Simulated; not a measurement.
## (ZnO)1(MgO)3 [0001] superlattice, started as wurtzite: from the cell to its phonons

Task: relax (ZnO)1(MgO)3 [0001] superlattice, started as wurtzite, then find its harmonic phonons.

Program: an electronic-structure code. Level of theory: DFT PBEsol, scalar-relativistic, plane waves, PAW. Results are calculated unless marked as measured.

Most raw output is cut from this account.

The structure was built from a prototype and need not be the compound's stable phase.

**1. Starting point**

It takes space group P3m1 (No. 156, trigonal). The conventional cell has a = 3.273 Å, b = 3.273 Å, c = 10.255 Å, α = 90.00°, β = 90.00°, γ = 120.00°. Nearest to Mg lie 4 O at 1.92 to 2.00 Å. Nearest to O lie 1 Zn at 1.92 Å and 3 Mg at 2.00 Å. O has 4 Mg at 1.92 to 2.00 Å nearest. Nearest to O lie 4 Mg at 1.92 to 2.00 Å. Farther neighbours and most contacts between anions are not listed.

**2. Coarse relaxation**

A rough relaxation comes first, because large forces or stress need no tight tolerances yet.

File input.yaml:

```yaml
crystal:
  lattice:
    - [3.2725, 0.0, 0.0]
    - [-1.63625, 2.83407, 0.0]
    - [0.0, 0.0, 10.255]
  atoms:
    - { symbol: Mg, position: [0.666667, 0.333333, 0.25] }
    - { symbol: Mg, position: [0.333333, 0.666667, 0.5] }
    - { symbol: Mg, position: [0.666667, 0.333333, 0.75] }
    - { symbol: O, position: [0.333333, 0.666667, 0.1875] }
    - { symbol: O, position: [0.666667, 0.333333, 0.4375] }
    - { symbol: O, position: [0.333333, 0.666667, 0.6875] }
    - { symbol: O, position: [0.666667, 0.333333, 0.9375] }
    - { symbol: Zn, position: [0.333333, 0.666667, 0.0] }
kpoints:
  mp_grid: { grid: [9, 9, 2] }
hamiltonian:
  xc: pbesol
scf:
  occupations: { method: gaussian, width: 0.1 }
output:
  forces: true
  stress: true
  eigenvalues: true
relax:
  adjacent_minimum: "off"
  f_tol: 0.05
  max_steps: 80
  cell: { stress_tol: 0.5 }
```

Run with:

```sh
> dft run input.yaml --threads 8 --pin off --max-ram 14336MiB --backend cpu --events-out ev --progress --plain --runs-dir out
```

Wall time 11 s (8 threads of Arm Neoverse N1, shared host); peak memory 0.53 GiB.

Step by step:

| step | energy less that of the first step (eV) | largest force component (eV/Å) | pressure (GPa) | volume (Å³) |
| --- | --- | --- | --- | --- |
| 1 | 0.0000 | 0.8708 | 0.31 | 95.11 |
| 2 | -0.0362 | 0.5377 | 0.17 | 95.08 |
| 3 | -0.0778 | 0.0750 | -0.11 | 95.06 |
| 4 | -0.0812 | 0.0419 | 0.05 | 94.88 |
| 5* | -0.0804 | 0.0420 | 0.03 | 94.88 |

Relaxation steps marked * repeat the geometry before them on a plane-wave basis chosen anew for their cell, so energy and pressure can jump there.

The run keeps the 6 symmetry operations that it works with, so distortions that break them were not tested.

| conventional cell, symmetrised | before | after | change |
| --- | --- | --- | --- |
| a (Å) | 3.273 | 3.273 | +0.0 % |
| b (Å) | 3.273 | 3.273 | +0.0 % |
| c (Å) | 10.255 | 10.228 | -0.3 % |
| volume (Å³/atom) | 11.89 | 11.86 | -0.2 % |

The atoms that moved most (Å, as changes of fractional coordinates times the final cell):

| atom | dx | dy | dz | length |
| --- | --- | --- | --- | --- |
| O4 | 0.000 | 0.000 | 0.058 | 0.058 |
| Mg1 | 0.000 | 0.000 | -0.049 | 0.049 |
| Mg2 | 0.000 | 0.000 | -0.046 | 0.046 |
| Mg3 | 0.000 | 0.000 | -0.039 | 0.039 |
| O7 | 0.000 | 0.000 | 0.036 | 0.036 |
| O6 | 0.000 | 0.000 | 0.023 | 0.023 |
| O5 | 0.000 | 0.000 | 0.021 | 0.021 |

The relaxed structure:

```cif
data_structure
_symmetry_space_group_name_H-M 'P 1'
_symmetry_Int_Tables_number 1
_cell_length_a 3.2728
_cell_length_b 3.2728
_cell_length_c 10.2283
_cell_angle_alpha 90.000
_cell_angle_beta 90.000
_cell_angle_gamma 120.000
_cell_volume 94.88
loop_
_atom_site_label
_atom_site_type_symbol
_atom_site_fract_x
_atom_site_fract_y
_atom_site_fract_z
_atom_site_occupancy
Mg1 Mg 0.66667 0.33333 0.24519 1
Mg2 Mg 0.33333 0.66667 0.49551 1
Mg3 Mg 0.66667 0.33333 0.74620 1
O4 O 0.33333 0.66667 0.19315 1
O5 O 0.66667 0.33333 0.43955 1
O6 O 0.33333 0.66667 0.68973 1
O7 O 0.66667 0.33333 0.94106 1
Zn8 Zn 0.33333 0.66667 0.99962 1
```

A gap read on the k-mesh alone can miss the band edges.

This step gave:

- pressure: 0.03187 GPa
- gap on the k-mesh: 2.140 eV
- volume per atom: 11.86 Å³
- direct gap on mesh: 2.140 eV

In this step the volume went from 11.89 to 11.86 Å³/atom.

**3. Relaxation**

The cell and atoms are relaxed, since residual forces and stress would shift the frequencies.

File input.yaml:

```yaml
crystal:
  lattice:
    - [3.2728184432, 0.0, 0.0]
    - [-1.6364092216, 2.8343439138, 0.0]
    - [0.0, 0.0, 10.2282751463]
  atoms:
    - { symbol: Mg, position: [0.6666666667, 0.3333333333, 0.2451935221] }
    - { symbol: Mg, position: [0.3333333333, 0.6666666667, 0.4955078572] }
    - { symbol: Mg, position: [0.6666666667, 0.3333333333, 0.746201916] }
    - { symbol: O, position: [0.3333333333, 0.6666666667, 0.1931462306] }
    - { symbol: O, position: [0.6666666667, 0.3333333333, 0.4395457162] }
    - { symbol: O, position: [0.3333333333, 0.6666666667, 0.6897296175] }
    - { symbol: O, position: [0.6666666667, 0.3333333333, 0.9410597693] }
    - { symbol: Zn, position: [0.3333333333, 0.6666666667, -0.0003846291] }
kpoints:
  mp_grid: { grid: [9, 9, 4] }
hamiltonian:
  xc: pbesol
scf:
  occupations: { method: gaussian, width: 0.02 }
output:
  forces: true
  stress: true
  eigenvalues: true
relax:
  adjacent_minimum: "off"
  f_tol: 0.005
  max_steps: 80
  cell: { stress_tol: 0.05 }
```

Run time: 22 s. Hardware: 8 threads; peak memory 0.58 GiB.

Relaxation path:

| step | energy less that of the first step (eV) | largest force component (eV/Å) | pressure (GPa) | volume (Å³) |
| --- | --- | --- | --- | --- |
| 1 | 0.0000 | 0.0420 | 0.03 | 94.88 |
| 2 | -0.0004 | 0.0299 | 0.02 | 94.87 |
| 3 | -0.0008 | 0.0142 | 0.00 | 94.85 |
| 4 | -0.0005 | 0.0473 | -0.04 | 94.86 |
| 5 | -0.0009 | 0.0006 | 0.00 | 94.84 |
| 6* | -0.0007 | 0.0007 | 0.00 | 94.84 |

Relaxation steps marked * repeat the geometry before them on a plane-wave basis chosen anew for their cell, so energy and pressure can jump there. Relaxation step 4 was tried and not accepted.

The run keeps the 6 symmetry operations that it works with, so distortions that break them were not tested.

| conventional cell, symmetrised | before | after | change |
| --- | --- | --- | --- |
| a (Å) | 3.273 | 3.279 | +0.2 % |
| b (Å) | 3.273 | 3.279 | +0.2 % |
| c (Å) | 10.228 | 10.183 | -0.4 % |
| volume (Å³/atom) | 11.86 | 11.86 | -0.0 % |

Final coordinates:

```cif
data_structure
_symmetry_space_group_name_H-M 'P 1'
_symmetry_Int_Tables_number 1
_cell_length_a 3.2795
_cell_length_b 3.2795
_cell_length_c 10.1825
_cell_angle_alpha 90.000
_cell_angle_beta 90.000
_cell_angle_gamma 120.000
_cell_volume 94.84
loop_
_atom_site_label
_atom_site_type_symbol
_atom_site_fract_x
_atom_site_fract_y
_atom_site_fract_z
_atom_site_occupancy
Mg1 Mg 0.66667 0.33333 0.24481 1
Mg2 Mg 0.33333 0.66667 0.49503 1
Mg3 Mg 0.66667 0.33333 0.74575 1
O4 O 0.33333 0.66667 0.19351 1
O5 O 0.66667 0.33333 0.44010 1
O6 O 0.33333 0.66667 0.69019 1
O7 O 0.66667 0.33333 0.94176 1
Zn8 Zn 0.33333 0.66667 0.99885 1
```

This step gave:

| Property | Result |
| --- | --- |
| pressure | -5.81e-4 GPa |
| gap on the k-mesh | 2.145 eV |
| direct gap on mesh | 2.145 eV |

In this step the volume went from 11.86 to 11.86 Å³/atom.

**4. Relaxing to small forces for the phonons**

Phonons need a cell at rest on their own settings, so the relaxation is repeated with tight tolerances on forces and stress on the k mesh and occupations of the first response run.

File input.yaml:

```yaml
crystal:
  lattice:
    - [3.2794925954, 0.0, 0.0]
    - [-1.6397462977, 2.8401238991, 0.0]
    - [0.0, 0.0, 10.1825339652]
  atoms:
    - { symbol: Mg, position: [0.6666666667, 0.3333333333, 0.2448100795] }
    - { symbol: Mg, position: [0.3333333333, 0.6666666667, 0.4950273248] }
    - { symbol: Mg, position: [0.6666666667, 0.3333333333, 0.7457523054] }
    - { symbol: O, position: [0.3333333333, 0.6666666667, 0.1935137273] }
    - { symbol: O, position: [0.6666666667, 0.3333333333, 0.4400955231] }
    - { symbol: O, position: [0.3333333333, 0.6666666667, 0.6901854044] }
    - { symbol: O, position: [0.6666666667, 0.3333333333, 0.9417633336] }
    - { symbol: Zn, position: [0.3333333333, 0.6666666667, -0.0011476984] }
kpoints:
  mp_grid: { grid: [9, 9, 4] }
hamiltonian:
  xc: pbesol
scf:
  occupations: { method: fixed }
output:
  forces: true
  stress: true
  eigenvalues: true
relax:
  adjacent_minimum: "off"
  f_tol: 0.001
  max_steps: 60
  cell: { stress_tol: 0.01 }
```

It took 22 s on 8 threads; peak memory 0.57 GiB.

Little changed from the start: no atom moved by 0.005 Å and no cell edge by 0.1 %.

Numbers from this step:

* pressure: -7.64e-4 GPa
* gap on the k-mesh: 2.146 eV
* volume per atom: 11.85 Å³
* direct gap on mesh: 2.146 eV

The largest force component left is 0.56 meV/Å and the pressure is -0.001 GPa, within the tolerances set. The cell now holds 11.85 Å³/atom.

**5. Modes at Γ**

The zone centre is the only wavevector solved here; it holds the modes that light can see, as far as symmetry allows. The response to a homogeneous field gives the Born charges and the dielectric tensor, and its change with displacement the Raman tensors.

File input.yaml:

```yaml
crystal:
  lattice:
    - [3.2799377103, 0.0, 0.0]
    - [-1.6399688551, 2.8405093799, 0.0]
    - [0.0, 0.0, 10.1792740411]
  atoms:
    - { symbol: Mg, position: [0.6666666667, 0.3333333333, 0.2447733053] }
    - { symbol: Mg, position: [0.3333333333, 0.6666666667, 0.4950016176] }
    - { symbol: Mg, position: [0.6666666667, 0.3333333333, 0.745719949] }
    - { symbol: O, position: [0.3333333333, 0.6666666667, 0.19354961] }
    - { symbol: O, position: [0.6666666667, 0.3333333333, 0.4401215238] }
    - { symbol: O, position: [0.3333333333, 0.6666666667, 0.6902205053] }
    - { symbol: O, position: [0.6666666667, 0.3333333333, 0.9417945904] }
    - { symbol: Zn, position: [0.3333333333, 0.6666666667, -0.0011811017] }
kpoints:
  mp_grid: { grid: [9, 9, 4] }
hamiltonian:
  xc: pbesol
scf:
  occupations: { method: fixed }
output:
  eigenvalues: true
phonons:
  method: dfpt
  dielectric: true
  rigid_motions: translations
  raman: true
```

Wall time 14 min (8 threads); peak memory 3.8 GiB.

Numbers from this step:

```
sum-rule residual before enforcement                    : 5.25e-5 eV/Å²
miss of the charge sum rule                             : 0.01307 e
estimated error of the dielectric tensor                : 0.01369
estimated error of the Born charges                     : 0.01602 e
point group                                             : 3m
highest optical mode at the zone centre (no LO-TO term) : 618.4 cm⁻¹
lowest optical zone-centre mode                         : 94.68 cm⁻¹
mean high-frequency dielectric constant                 : 3.422
largest Born charge (third of the trace)                : -2.003 e
mean static dielectric constant                         : 6.920
top of the zone-centre spectrum with the field          : 673.9 cm⁻¹
```

Without the LO-TO term. Patterns of degenerate modes are one choice out of their space. The modes at Γ (shares of kinetic energy by element, %):

| mode | frequency (cm⁻¹) | symmetry | Mg % | O % | Zn % |
| --- | --- | --- | --- | --- | --- |
| 1 | 0.0 | acoustic | 36 | 32 | 32 |
| 2 | 0.0 | acoustic | 36 | 32 | 32 |
| 3 | 0.0 | acoustic | 36 | 32 | 32 |
| 4 | 94.7 | E | 26 | 25 | 49 |
| 5 | 94.7 | E | 26 | 25 | 49 |
| 6 | 122.5 | E | 62 | 38 | 0 |
| 7 | 122.5 | E | 62 | 38 | 0 |
| 8 | 166.0 | E | 61 | 36 | 3 |
| 9 | 166.0 | E | 61 | 36 | 3 |
| 10 | 203.8 | A1 | 27 | 23 | 50 |
| 11 | 257.4 | A1 | 64 | 36 | 0 |
| 12 | 377.3 | A1 | 54 | 32 | 14 |
| 13 | 393.8 | E | 0 | 84 | 16 |
| 14 | 393.8 | E | 0 | 84 | 16 |
| 15 | 437.2 | A1 | 54 | 46 | 0 |
| 16 | 511.9 | E | 38 | 62 | 0 |
| 17 | 511.9 | E | 38 | 62 | 0 |
| 18 | 516.3 | E | 38 | 62 | 0 |
| 19 | 516.3 | E | 38 | 62 | 0 |
| 20 | 518.7 | A1 | 2 | 98 | 0 |
| 21 | 535.6 | E | 39 | 61 | 0 |
| 22 | 535.6 | E | 39 | 61 | 0 |
| 23 | 588.5 | A1 | 29 | 68 | 3 |
| 24 | 618.4 | A1 | 35 | 65 | 0 |

Displacements in mode 5 (94.7 cm⁻¹), the largest set to 1:
```
Mg1  0.00 -0.43  0.00
Mg2 -0.01 -0.99  0.00
Mg3 -0.01 -0.54  0.00
O4   0.00 -0.38  0.00
O5  -0.01 -0.97  0.00
O6  -0.01 -0.57  0.00
O7   0.01  0.82  0.00
Zn8  0.01  1.00  0.00
```

Displacements in mode 18 (516.3 cm⁻¹), the largest set to 1:
```
Mg1  0.00  0.01  0.00
Mg2  0.19 -0.64  0.00
Mg3  0.03 -0.10  0.00
O4   0.02 -0.06  0.00
O5  -0.29  1.00  0.00
O6  -0.05  0.17  0.00
O7   0.00  0.01  0.00
Zn8  0.00  0.00  0.00
```

Optical modes at the zone centre, without and with the macroscopic field of the longitudinal modes; each column is sorted by frequency, so a row need not hold one and the same mode. Modes with and without the field, by row:

| rank among optical modes | no field (cm⁻¹) | q along (1, 0, 0) (cm⁻¹) | q along (0, 0, 1) (cm⁻¹) |
| --- | --- | --- | --- |
| 1 | 94.7 | 94.7 | 94.7 |
| 2 | 94.7 | 94.8 | 94.7 |
| 3 | 122.5 | 122.5 | 122.5 |
| 4 | 122.5 | 122.5 | 122.5 |
| 5 | 166 | 166 | 166 |
| 6 | 166 | 166 | 166 |
| 7 | 203.8 | 203.8 | 204.4 |
| 8 | 257.4 | 257.4 | 257.8 |
| 9 | 377.3 | 377.3 | 386 |
| 10 | 393.8 | 393.8 | 393.8 |
| 11 | 393.8 | 421.8 | 393.8 |
| 12 | 437.2 | 437.2 | 511.9 |
| 13 | 511.9 | 511.9 | 511.9 |
| 14 | 511.9 | 513.4 | 516.3 |
| 15 | 516.3 | 516.3 | 516.3 |
| 16 | 516.3 | 518.7 | 517.8 |
| 17 | 518.7 | 528.5 | 535.6 |
| 18 | 535.6 | 535.6 | 535.6 |
| 19 | 535.6 | 588.5 | 571.2 |
| 20 | 588.5 | 618.4 | 618.1 |
| 21 | 618.4 | 673.9 | 655 |

Born charge (rows field, columns displacement) (e), principal values of the symmetric part by kind of site:

| atom | atoms with these values | low | middle | high | mean |
| --- | --- | --- | --- | --- | --- |
| Mg1 | 1 | 1.80 | 1.80 | 1.87 | 1.82 |
| Mg2 | 2 | 1.80 | 1.80 | 2.04 | 1.88 |
| O4 | 1 | -1.99 | -1.71 | -1.71 | -1.81 |
| O5 | 2 | -2.03 | -1.80 | -1.80 | -1.88 |
| O7 | 1 | -2.17 | -2.17 | -1.67 | -2.00 |
| Zn8 | 1 | 1.76 | 2.10 | 2.10 | 1.98 |

In full for Zn8:

```
2.10 0.00 0.00
0.00 2.10 0.00
0.00 0.00 1.76
```

High-frequency dielectric tensor:

```
3.43 0.00 0.00
0.00 3.43 0.00
0.00 0.00 3.42
```

Static dielectric tensor (ions relaxed, fixed cell):

```
6.58 0.00 0.00
0.00 6.58 0.00
0.00 0.00 7.59
```

Transverse modes. Lines of the infrared spectrum (strongest = 100):

| position (cm⁻¹) | label | relative intensity |
| --- | --- | --- |
| 95 | E | 0.1 |
| 122 | E | 0.0 |
| 166 | E | 0.1 |
| 204 | A1 | 0.3 |
| 257 | A1 | 0.3 |
| 377 | A1 | 20 |
| 394 | E | 67 |
| 437 | A1 | 100 |
| 512 | E | 40 |
| 516 | E | 71 |
| 519 | A1 | 0.7 |
| 536 | E | 55 |
| 588 | A1 | 5.9 |
| 618 | A1 | 0.1 |

Activity x (w_L - w)^4 (n + 1)/w, 532 nm, 300 K; the tensors are static ones, while 532 nm light lies above the computed direct gap, where resonance would change the heights; modes without the macroscopic field alone. Raman lines, with heights relative to the strongest:

| position (cm⁻¹) | label | relative intensity |
| --- | --- | --- |
| 95 | E | 34 |
| 122 | E | 14 |
| 166 | E | 13 |
| 204 | A1 | 17 |
| 257 | A1 | 1.6 |
| 377 | A1 | 57 |
| 394 | E | 48 |
| 437 | A1 | 100 |
| 512 | E | 69 |
| 516 | E | 56 |
| 519 | A1 | 37 |
| 536 | E | 56 |
| 588 | A1 | 28 |
| 618 | A1 | 29 |

Static second-order susceptibility (pm/V), twice the coefficient d of second-harmonic generation. Second order susceptibility, by row:

| field along | xx | yy | zz | yz | xz | xy |
| --- | --- | --- | --- | --- | --- | --- |
| x | 0 | 0 | 0 | 0 | 4.46 | 3.17 |
| y | 3.17 | -3.17 | 0 | 4.46 | 0 | 0 |
| z | 4.46 | 4.46 | -10.27 | 0 | 0 | 0 |

Before it was imposed, the acoustic sum rule was missed by 5.2e-5 eV/Å² and the charge sum rule by 0.013 e. Small misses are needed for a sound result but don't prove that mesh and cutoff are converged. The lowest optical mode is real, 94.7 cm⁻¹.

**6. Another isotope, element Mg, natural mass 24.305 amu**

An isotope changes the mass and not the force constants, so no new electronic calculation is needed; the shifts show which modes move this element.

The same force constants with the mass of Mg changed from 24.305 to 25.983 u (phonopy, no LO-TO term). Both lists are sorted by frequency; levels can cross, so a row need not hold one and the same mode. Modes under 3 cm⁻¹ are left out. Isotope shifts, by row:

| q | rank | natural mass (cm⁻¹) | changed mass (cm⁻¹) |
| --- | --- | --- | --- |
| 0 0 0 | 4 | 94.68 | 93.84 |
| 0 0 0 | 5 | 94.68 | 93.84 |
| 0 0 0 | 6 | 122.5 | 120 |
| 0 0 0 | 7 | 122.5 | 120 |
| 0 0 0 | 8 | 166 | 162.6 |
| 0 0 0 | 9 | 166 | 162.6 |
| 0 0 0 | 10 | 203.8 | 201.9 |
| 0 0 0 | 11 | 257.4 | 251.9 |
| 0 0 0 | 12 | 377.3 | 370.3 |
| 0 0 0 | 13 | 393.8 | 393.8 |
| 0 0 0 | 14 | 393.8 | 393.8 |
| 0 0 0 | 15 | 437.2 | 429.8 |
| 0 0 0 | 16 | 511.9 | 505.7 |
| 0 0 0 | 17 | 511.9 | 505.7 |
| 0 0 0 | 18 | 516.3 | 509.9 |
| 0 0 0 | 19 | 516.3 | 509.9 |
| 0 0 0 | 20 | 518.7 | 518.4 |
| 0 0 0 | 21 | 535.6 | 528.9 |
| 0 0 0 | 22 | 535.6 | 528.9 |
| 0 0 0 | 23 | 588.5 | 583.2 |
| 0 0 0 | 24 | 618.4 | 611.5 |

A mode of this element alone would shift by -3.28 %. The highest zone-centre frequency without the field goes from 618.4 to 611.5 cm⁻¹ (-1.1 %). The product of the frequency ratios over all optical modes at Γ is 0.768; the product rule, (m/m′)^(3k/2) (M′/M)^(3/2) with k = 3 such atoms and M the mass of the cell, gives 0.768.

**7. Isotope substitution, element O, natural mass 15.999 amu**

The same for O, from 16.00 to 18.00 u.

The same force constants with the mass of O changed from 15.999 to 17.999 u (phonopy, no LO-TO term). Both lists are sorted by frequency; levels can cross, so a row need not hold one and the same mode. Modes under 3 cm⁻¹ are left out. Isotope shifts, by row:

| q | rank | natural mass (cm⁻¹) | changed mass (cm⁻¹) |
| --- | --- | --- | --- |
| 0 0 0 | 4 | 94.68 | 93.24 |
| 0 0 0 | 5 | 94.68 | 93.24 |
| 0 0 0 | 6 | 122.5 | 119.7 |
| 0 0 0 | 7 | 122.5 | 119.7 |
| 0 0 0 | 8 | 166 | 162.3 |
| 0 0 0 | 9 | 166 | 162.3 |
| 0 0 0 | 10 | 203.8 | 200.9 |
| 0 0 0 | 11 | 257.4 | 251.7 |
| 0 0 0 | 12 | 377.3 | 369.4 |
| 0 0 0 | 13 | 393.8 | 375 |
| 0 0 0 | 14 | 393.8 | 375 |
| 0 0 0 | 15 | 437.2 | 426.5 |
| 0 0 0 | 16 | 511.9 | 489.6 |
| 0 0 0 | 17 | 511.9 | 494 |
| 0 0 0 | 18 | 516.3 | 494 |
| 0 0 0 | 19 | 516.3 | 498.4 |
| 0 0 0 | 20 | 518.7 | 498.4 |
| 0 0 0 | 21 | 535.6 | 517.1 |
| 0 0 0 | 22 | 535.6 | 517.1 |
| 0 0 0 | 23 | 588.5 | 566.1 |
| 0 0 0 | 24 | 618.4 | 595.9 |

A mode of this element alone would shift by -5.72 %. The highest zone-centre frequency without the field goes from 618.4 to 595.9 cm⁻¹ (-3.6 %). The product of the frequency ratios over all optical modes at Γ is 0.523; the product rule, (m/m′)^(3k/2) (M′/M)^(3/2) with k = 4 such atoms and M the mass of the cell, gives 0.523.

**8. Another isotope, element Zn, natural mass 65.38 amu**

The same for Zn, from 65.38 to 67.92 u.

The same force constants with the mass of Zn changed from 65.380 to 67.925 u (phonopy, no LO-TO term). Both lists are sorted by frequency; levels can cross, so a row need not hold one and the same mode. Modes under 3 cm⁻¹ are left out. Isotope shifts, by row:

| q | rank | natural mass (cm⁻¹) | changed mass (cm⁻¹) |
| --- | --- | --- | --- |
| 0 0 0 | 4 | 94.68 | 93.8 |
| 0 0 0 | 5 | 94.68 | 93.8 |
| 0 0 0 | 6 | 122.5 | 122.5 |
| 0 0 0 | 7 | 122.5 | 122.5 |
| 0 0 0 | 8 | 166 | 165.9 |
| 0 0 0 | 9 | 166 | 165.9 |
| 0 0 0 | 10 | 203.8 | 201.9 |
| 0 0 0 | 11 | 257.4 | 257.4 |
| 0 0 0 | 12 | 377.3 | 376.4 |
| 0 0 0 | 13 | 393.8 | 392.7 |
| 0 0 0 | 14 | 393.8 | 392.7 |
| 0 0 0 | 15 | 437.2 | 437.2 |
| 0 0 0 | 16 | 511.9 | 511.9 |
| 0 0 0 | 17 | 511.9 | 511.9 |
| 0 0 0 | 18 | 516.3 | 516.3 |
| 0 0 0 | 19 | 516.3 | 516.3 |
| 0 0 0 | 20 | 518.7 | 518.7 |
| 0 0 0 | 21 | 535.6 | 535.6 |
| 0 0 0 | 22 | 535.6 | 535.6 |
| 0 0 0 | 23 | 588.5 | 588.2 |
| 0 0 0 | 24 | 618.4 | 618.4 |

A mode of this element alone would shift by -1.89 %. The highest zone-centre frequency without the field goes from 618.4 to 618.4 cm⁻¹ (-0.0 %). The product of the frequency ratios over all optical modes at Γ is 0.962; the product rule, (m/m′)^(3k/2) (M′/M)^(3/2) with k = 1 such atoms and M the mass of the cell, gives 0.962.

**9. Results**

| Item | Value |
| --- | --- |
| space group after relaxation (within 0.01 Å) | P3m1 |
| volume per atom | 11.9 Å³ |
| gap on the k-mesh | 2.15 eV |
| highest optical mode at the zone centre (no LO-TO term) | 618 cm⁻¹ |
| top of the zone-centre spectrum with the field | 674 cm⁻¹ |
| lowest optical zone-centre mode | 94.7 cm⁻¹ |
| mean high-frequency dielectric constant | 3.42 |
| mean static dielectric constant | 6.92 |
| largest Born charge (third of the trace) | -2.00 e |
| imaginary modes at Γ (the only wavevector solved) | none |

What this shows: The structure is stable against zone-centre distortions, since no mode there is imaginary; runs at other wavevectors are not part of this account. Without the field, the optical modes at Γ span 95 to 618 cm⁻¹. The dispersion is not part of this account. The highest mode in this list at Γ, 618.4 cm⁻¹, has its largest share on O (65 % of the kinetic energy). With the macroscopic field of the longitudinal modes the top of the zone-centre spectrum lies at 674 cm⁻¹, against 618 cm⁻¹ without it. Lattice motion raises the mean dielectric constant from 3.422 to 6.920. The strongest infrared line is at 437 cm⁻¹. Averaged over orientations, the strongest Raman line at 532 nm and 300 K is at 437 cm⁻¹, among the modes without the field; their longitudinal partners can be Raman active too. The tensors are the static, non-resonant ones, while 532 nm light (2.33 eV) lies above the computed gap. The starting cell was built on a prototype and not taken from a measurement, so the phase need not exist. These are harmonic frequencies at zero temperature: anharmonic shifts, linewidths and thermal expansion are left out.

[Logs are printed without paths, hosts, clocks, repeated set-up lines and the standing remarks that a program may print on its own settings, such as how far it seeks lower states.]

[Hosts, paths, dates, database ids (printed as entryN), source tags and the programs' standing remarks are cut or masked in the printed files.]
